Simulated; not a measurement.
# Metal on semiconductor: SiC/NbC, part 3 of 5

Aim: where the metal's Fermi level sits in the semiconductor's gap in SiC/NbC, and what the stack passes. The semiconductor is SiC zinc blende(111), undoped, with its far face capped by hydrogen, and the metal is NbC rock salt(111), in direct contact. After relaxation the nearest pair at the metal is Nb–Si at 3.01 Å, at a slant. The common net has a side of 3.097 Å, which strains the semiconductor by +0.0 % and the metal by -2.7 %, against typed lattice constants near PBE's. The first steps treat the bulk crystals alone.

PBE DFT, plane waves, PAW files (the session's first sound run).

So far. Step 4 (Relaxing the interfaces): The largest force component on a free atom ends at 0.0080 eV/Å. At one or more of this run's solves the program warned of density in the dipole ramp over its bound, where dipole, forces and levels can be off.

**5. T(E) from the semiconductor into the metal, atomic planes in the barrier 6, gap between the electrodes 10.07 Å**

This step: PBE DFT, plane waves, PAW files; ballistic transmission by layer matching between semi-infinite leads.

System of this step: SiC/NbC. The cell holds 34 atoms: 16 C, 10 Si, 7 Nb and 1 H. Its edges and angles: a = 3.097 Å, b = 3.097 Å, c = 56.694 Å, α = 90.0°, β = 90.0°, γ = 120.0°. Regions: left electrode, 14 atoms (7 C and 7 Si); barrier, 6 atoms (3 C and 3 Si); right electrode, 13 atoms (7 Nb and 6 C). Vacuum lies along c.

The semiconductor is one lead and the metal the other. The lead's open channels mark its band edges against the Fermi level.

input.yaml reads:

```yaml
crystal:
  lattice:
    - [3.097, 0.0, 0.0]
    - [-1.5485, 2.6820806755, 0.0]
    - [0.0, 0.0, 56.6936776116]
  atoms:
    - { symbol: C, position: [0.66666667, 0.33333333, 0.1428730741] }
    - { symbol: Si, position: [0.0, 0.0, 0.1540226301] }
    - { symbol: C, position: [0.0, 0.0, 0.1874754449] }
    - { symbol: Si, position: [0.33333333, 0.66666667, 0.1986250009] }
    - { symbol: C, position: [0.33333333, 0.66666667, 0.2320778157] }
    - { symbol: Si, position: [0.66666667, 0.33333333, 0.2432273717] }
    - { symbol: C, position: [0.66666667, 0.33333333, 0.2766801865] }
    - { symbol: Si, position: [0.0, 0.0, 0.2878297425] }
    - { symbol: C, position: [0.0, 0.0, 0.3212825573] }
    - { symbol: Si, position: [0.33333333, 0.66666667, 0.3324321133] }
    - { symbol: C, position: [0.33333333, 0.66666667, 0.3658849281] }
    - { symbol: Si, position: [0.66666667, 0.33333333, 0.3770344841] }
    - { symbol: C, position: [0.66666667, 0.33333333, 0.4104814061] }
    - { symbol: Si, position: [0.0, 0.0, 0.4216315065] }
    - { symbol: C, position: [0.0, 0.0, 0.4550838697] }
    - { symbol: Si, position: [0.33333333, 0.66666667, 0.4662351858] }
    - { symbol: C, position: [0.33333333, 0.66666667, 0.4997029889] }
    - { symbol: Si, position: [0.66666667, 0.33333333, 0.5108346594] }
    - { symbol: C, position: [0.66666667, 0.33333333, 0.5443416135] }
    - { symbol: Si, position: [0.0, 0.0, 0.5566046659] }
    - { symbol: Nb, position: [0.33333333, 0.66666667, 0.5992320524] }
    - { symbol: C, position: [0.66666667, 0.33333333, 0.6206082742] }
    - { symbol: Nb, position: [0.0, 0.0, 0.6442470068] }
    - { symbol: C, position: [0.33333333, 0.66666667, 0.6674752503] }
    - { symbol: Nb, position: [0.66666667, 0.33333333, 0.6907034939] }
    - { symbol: C, position: [0.0, 0.0, 0.7139317374] }
    - { symbol: Nb, position: [0.33333333, 0.66666667, 0.7371599809] }
    - { symbol: C, position: [0.66666667, 0.33333333, 0.7603882245] }
    - { symbol: Nb, position: [0.0, 0.0, 0.783616468] }
    - { symbol: C, position: [0.33333333, 0.66666667, 0.8068447116] }
    - { symbol: Nb, position: [0.66666667, 0.33333333, 0.8300729551] }
    - { symbol: C, position: [0.0, 0.0, 0.8533011986] }
    - { symbol: Nb, position: [0.33333333, 0.66666667, 0.8765294422] }
    - { symbol: H, position: [0.66666667, 0.33333333, 0.1234705578] }
kpoints:
  mp_grid: { grid: [12, 12, 1] }
scf:
  occupations: { method: fermi_dirac, width: 0.1 }
  max_iter: 150
hamiltonian:
  xc: pbe
efield:
  axis: 3
  dipole_correction: true
output:
  transmission:
    kmesh: [18, 18]
    e_range: [-2.5, 2.5]
    de: 0.05
    leads: [[5, 7], [26, 28]]
  dos: { projected: true, e_range: [-6, 5], de: 0.05 }
  write_potential: true
  write_density: true
  volumetric_format: npy
  elf: true
```

On the command line:

```
$ dft run input.yaml --threads 4 --pin off --max-ram 10240MiB --backend cpu --events-out ev --progress --plain --runs-dir out
```

Numbers of over 12 decimals in the logs are rounded to 6 here.

What it wrote:

```text
[...]
Crystal: 34 atoms, lattice volume = 470.921 Å³
Basis set: ecut = 420 eV, 9177 PW (Γ)
Bands: 132, of which v1, the nominal top of the filled ones, is band 98 counted from 1 (97 counted from 0)
Symmetry: 6 space group operations
[...]
k-points: 19 of 144 (time reversal used)
[...]
SCF iter   1: F=—  HF=-42264.202442 eV  |F-HF|=—  |Δ(HF+E_count)|=         —  Δρ=6.87e-3  dr2=8.14e0  ethr=1.77e-3  p=-0.120 e·Å  D=-4.62e-2 V/Å  ΔV_dip=2.62 eV  dr2_dipole=5.69e-1  V_vac-E_F(+/−)=4.73/2.10 eV  ⟨swp⟩=10.8  Hψ=14228  notcnv=0  defer=88
[...]
SCF iter  20: F=-42264.055140 eV  HF=-42264.055140 eV  |F-HF|=6.88e-8  |Δ(HF+E_count)|=   1.12e-8  Δρ=1.75e-6  dr2=7.96e-8  ethr=5.10e-11  p=-0.055 e·Å  D=-2.11e-2 V/Å  ΔV_dip=1.19 eV  dr2_dipole=3.04e-9  V_vac-E_F(+/−)=4.59/3.43 eV  ⟨swp⟩=20.2  Hψ=10879  notcnv=0
[...]
SCF 1 converged in 20 iterations: F = -42264.055140 eV  dr2 = 7.96e-8
[...]
transmission: 180 of 1776 steps passed
transmission: 357 of 1776 steps passed
[...]
transmission: 1776 of 1776 steps passed
WARN: The output density's exchange-correlation potential varies sharply where the density is thin. Do not read a vacuum level from v_tot or v_xc, or from such a field of the output density. On a cell that repeats whose density bears no net charge and no dipole along the vacuum's axis use v_es (v_loc + v_h of the components); under efield.dipole_correction with no amplitude use v_es + v_field, which holds any externa [...]
SCF converged after 20 iterations
Free energy (F): -42264.055140 eV
[...]
Internal energy: -42263.831536 eV  (E = F + TS)
E sigma→0 (E₀):  -42263.943338 eV
Entropy (-TS):   -0.223604 eV (-6.577 meV/atom)
Fermi energy:    9.665819 eV
Dipole field:    D = -0.021109 V/Å  (p = -0.054937 e·Å, saw-weighted, corrected)
Work function:   Φ+ = 4.5962 eV (in doubt: plateau slope 1.7e-1 eV/Å)   Φ− = 3.4260 eV
[...]
--- Band table (eV; the first three rows and the last of 19) ---
  k-point 0: bands = [... 94 lower, 8.9344, 9.1100, 9.2109, 9.2466, 9.2466, 9.6274, 9.6274, 9.6883, ... 30 higher]
  k-point 1: bands = [... 94 lower, 8.8277, 8.8643, 9.0173, 9.1747, 9.2689, 9.4628, 9.8028, 9.8378, ... 30 higher]
  k-point 2: bands = [... 94 lower, 8.6585, 8.6848, 8.9834, 9.2887, 9.3384, 9.6521, 9.7313, 10.0729, ... 30 higher]
  k-point 18: bands = [... 94 lower, 9.0319, 9.2280, 10.5352, 10.5890, 10.6502, 10.7162, 10.8183, 10.9136, ... 30 higher]
--- Transmission ---
  basis      : 73 plane waves across, 48 finite elements along
  points     : 37, standing for a mesh of 18 x 18
  energies   : 101 from -2.500000 to 2.500000 eV about the Fermi level, 0.050000 eV apart; the leads are filled to 0.000000 eV, and channels, transmission and decay are at 0.000000 eV
  crystal 0  : C1Si1, at the sites [5, 7], period 2.5287 Å, over 24.02 Å; its Hamiltonian steps by up to 1.0 meV
    offset         : up to 0.0000 Å between an atom of the period and one for which it stands
    channels       : 0.000000e0 a spin
    conductance    : none, the energies end too early or step too widely for 300 K: set another output.transmission.e_range or a lower de, or, where they end at an eighth of basis.ecutwfc, a higher one
    slowest decay  : 0.1912 /Å at (0.5000, 0.0000)
  crystal 1  : C1Nb1, at the sites [26, 28], period 2.6338 Å, over 14.49 Å; its Hamiltonian steps by up to 73.9 meV: too much for a lead, lay more layers or, if its atoms are ordered, name the step of that order
[...]
channels       : 1.129630e0 a spin
[...]
slowest decay  : 0.1143 /Å at (0.3333, 0.2778)
  junction   : crystal 0 to crystal 1, 19.48 to 41.92 Å
    transmission   : 0.000000e0 a spin
[...]
```

Elapsed: 3.6 min, on 4 threads of Arm Neoverse V1, shared host; peak memory 2.3 GiB.

Reading the cycles: dr2 is the Hartree energy of the density residual (eV), the measure of convergence; HF is the Harris–Foulkes estimate of the energy, which meets the free energy F at convergence.

Numbers from this step:

- free energy: -42264.0551 eV
- Fermi energy: 9.666 eV
- level to which the leads are filled: 0 eV from the Fermi level
- transmission at the Fermi level (a spin, zone mean): 0
- channels of the lower lead: 0
- channels of the upper lead: 1.130
- potential step in the lower lead: 1 meV
- potential step in the upper lead: 73.9 meV

One spin. The transmission, zone mean by energy, zero at the Fermi level:

| energy (eV) | transmission, zone mean |
| --- | --- |
| -2.50 | 0.0754 |
| -2.35 | 0.0590 |
| -2.25 | 0.0470 |
| -2.10 | 0.0355 |
| -1.95 | 0.0214 |
| -1.80 | 0.0379 |
| -1.70 | 0.0496 |
| -1.55 | 0.0602 |
| -1.40 | 0.129 |
| -1.30 | 0.141 |
| -1.25 | 0.160 |
| -1.15 | 0.141 |
| -1.00 | 0.0316 |
| -0.90 | 0.0136 |
| -0.75 | 0 |
| -0.60 | 0 |
| -0.45 | 0 |
| -0.35 | 0 |
| -0.20 | 0 |
| -0.05 | 0 |
| 0.00 | 0 |
| 0.05 | 0 |
| 0.20 | 0 |
| 0.35 | 0 |
| 0.45 | 0 |
| 0.60 | 2.9e-4 |
| 0.75 | 0.00191 |
| 0.90 | 0.00415 |
| 1.00 | 0.00462 |
| 1.15 | 0.00896 |
| 1.30 | 0.0107 |
| 1.40 | 0.0114 |
| 1.55 | 0.0128 |
| 1.70 | 0.0392 |
| 1.75 | 0.0531 |
| 1.80 | 0.0361 |
| 1.95 | 0.0785 |
| 2.10 | 0.0879 |
| 2.25 | 0.110 |
| 2.30 | 0.130 |
| 2.35 | 0.124 |
| 2.50 | 0.125 |

One spin. The open channels, zone mean by energy, zero at the Fermi level:

| energy (eV) | lower lead | upper lead |
| --- | --- | --- |
| -2.50 | 1.58 | 0.667 |
| -2.35 | 1.56 | 0.537 |
| -2.25 | 1.39 | 0.444 |
| -2.10 | 1.35 | 0.426 |
| -1.95 | 1.24 | 0.315 |
| -1.80 | 0.972 | 0.370 |
| -1.70 | 0.898 | 0.312 |
| -1.55 | 0.676 | 0.404 |
| -1.40 | 0.583 | 0.543 |
| -1.30 | 0.472 | 0.599 |
| -1.15 | 0.306 | 0.657 |
| -1.00 | 0.213 | 0.787 |
| -0.90 | 0.157 | 0.861 |
| -0.75 | 0 | 0.917 |
| -0.60 | 0 | 0.892 |
| -0.45 | 0 | 1.08 |
| -0.35 | 0 | 1.08 |
| -0.20 | 0 | 1.12 |
| -0.05 | 0 | 1.09 |
| 0.00 | 0 | 1.13 |
| 0.05 | 0 | 1.17 |
| 0.20 | 0 | 1.31 |
| 0.35 | 0 | 1.37 |
| 0.45 | 0 | 1.40 |
| 0.60 | 0.00926 | 1.40 |
| 0.75 | 0.0278 | 1.43 |
| 0.90 | 0.0648 | 1.56 |
| 1.00 | 0.0648 | 1.73 |
| 1.15 | 0.120 | 1.69 |
| 1.30 | 0.139 | 1.69 |
| 1.40 | 0.176 | 1.60 |
| 1.55 | 0.213 | 1.75 |
| 1.70 | 0.306 | 1.78 |
| 1.80 | 0.306 | 1.91 |
| 1.95 | 0.343 | 2.15 |
| 2.10 | 0.361 | 2.04 |
| 2.25 | 0.472 | 1.72 |
| 2.35 | 0.472 | 1.65 |
| 2.50 | 0.528 | 1.51 |

Projected DOS an atom over height of the atomic layer and energy from the Fermi level. Layers: H C Si C Si C Si C Si C Si C Si C Si C Si C Si C Si Nb C Nb C Nb C Nb C Nb C Nb C Nb; projections on atoms miss part of the total, and the computed bands can run out at the top of the range; a column is the mean of 3 neighbouring layers, the last of those left over.

Ten even steps from '_' (0.00 states/eV) to '@' (2.06 states/eV), each cell a mean:
```
..............::......::
..............::......::
____..........--..::::::
______________--==##==**
______________==::----++
______________==--++--##
______________==::==--@@
______________--..--::++
______________::::::..==
______________--..::..==
______________::....__@@
______________........##
__..__..__....::____..++
..::..::..::..........::
..--::::::::::..________
..--::::::::............
..--::::::--::......::::
..--::::::--::----::====
..::..::..::..**######--
......::......++++**++::
..............::::::::..
..............::::::::..
```
Columns: height of the atomic layer (Å) from 7.94 to 49.7 (not evenly spaced); rows upwards: energy from the Fermi level (eV) from -6 to 5.

Electrostatic potential energy in the ca plane at fractional y = 0.333, with atoms of C and Si and Nb and H within 0.2 Å of it. With pseudopotentials it is smooth inside the atoms' cores, unlike the true potential.

Ten even steps from '0' (-44 eV) to '9' (14 eV), each cell a mean:
```
99999999999999999999987889999998999975568987
99999999999999999986741379999999999840026731
99999999999999999961410169999999999730006610
99999999999999999987751489999999999851027841
99999999999999999999998889999988999986578988
99999999999999999999998878999887899988899998
99999999999999999999998777899877899999999998
99999999999999999999998888999888899998889998
```
Columns run along c (16.0 Å, from fractional 0.00 to 0.28 of the cell; values clipped at the 3rd and 97th percentile), rows up along a (3.1 Å). Atoms in or near the plane, at fractional coordinates: C at (0.14, 0.67), Si at (0.24, 0.67), C at (0.28, 0.67), H at (0.12, 0.67).

Valence density in the ca plane at fractional y = 0.333, with atoms of C and Si and Nb and H within 0.2 Å of it. It is the smooth field of the valence electrons, not physical close to the nuclei.

Ten even steps from '0' (0.0 e/Å³) to '9' (1.8 e/Å³), each cell a mean:
```
00000000000000000012344210011110001222112344
00000000000000000145797310000000001111135797
00000000000000000399998410000000001100246998
00000000000000000135687310000000001211134786
00000000000000000001244210011110011222112344
00000000000000000000122111123321112221100122
00000000000000000000011111124431112221000011
00000000000000000000122111123321111221100122
```
Columns run along c (16.0 Å, from fractional 0.01 to 0.29 of the cell), rows up along a (3.1 Å). Atoms in or near the plane, at fractional coordinates: C at (0.14, 0.67), Si at (0.24, 0.67), C at (0.28, 0.67), H at (0.12, 0.67).

ELF in the ca plane at fractional y = 0.333, with atoms of C and Si and Nb and H within 0.2 Å of it. It is the smooth field of the valence electrons, not physical close to the nuclei.

Ten even steps from '0' (0.00 × 1e-1) to '9' (9.95 × 1e-1), each cell a mean:
```
00000000000000013677668874112454212577535677
00000000000000037999964674000111001332138864
00000000000000148999950363000000001222348840
00000000000000037999865774000111001343237865
00000000000000002566568874113554212577534567
00000000000000000001136653346887423567631245
00000000000000000000023432457898434566520023
00000000000000000011246763246787423577631246
```
Columns run along c (16.0 Å, from fractional 0.00 to 0.28 of the cell), rows up along a (3.1 Å). Atoms in or near the plane, at fractional coordinates: C at (0.14, 0.67), Si at (0.24, 0.67), C at (0.28, 0.67), H at (0.12, 0.67).

The semiconductor's channels close between -0.80 and +0.60 eV. In the worse lead the potential repeats within 74 meV, which the program flags as too much for a lead, so the metal lead, which has this step, is on the short side. At one or more of this run's solves the program warned of density in the dipole ramp over its bound, where dipole, forces and levels can be off.

[end of part 3 of 5]

[Logs are printed without paths, hosts, clocks, repeated set-up lines and the standing remarks that a program may print on its own settings, such as how far it seeks lower states.]

[Hosts, paths, dates, database ids (printed as entryN), source tags and the programs' standing remarks are cut or masked in the printed files.]
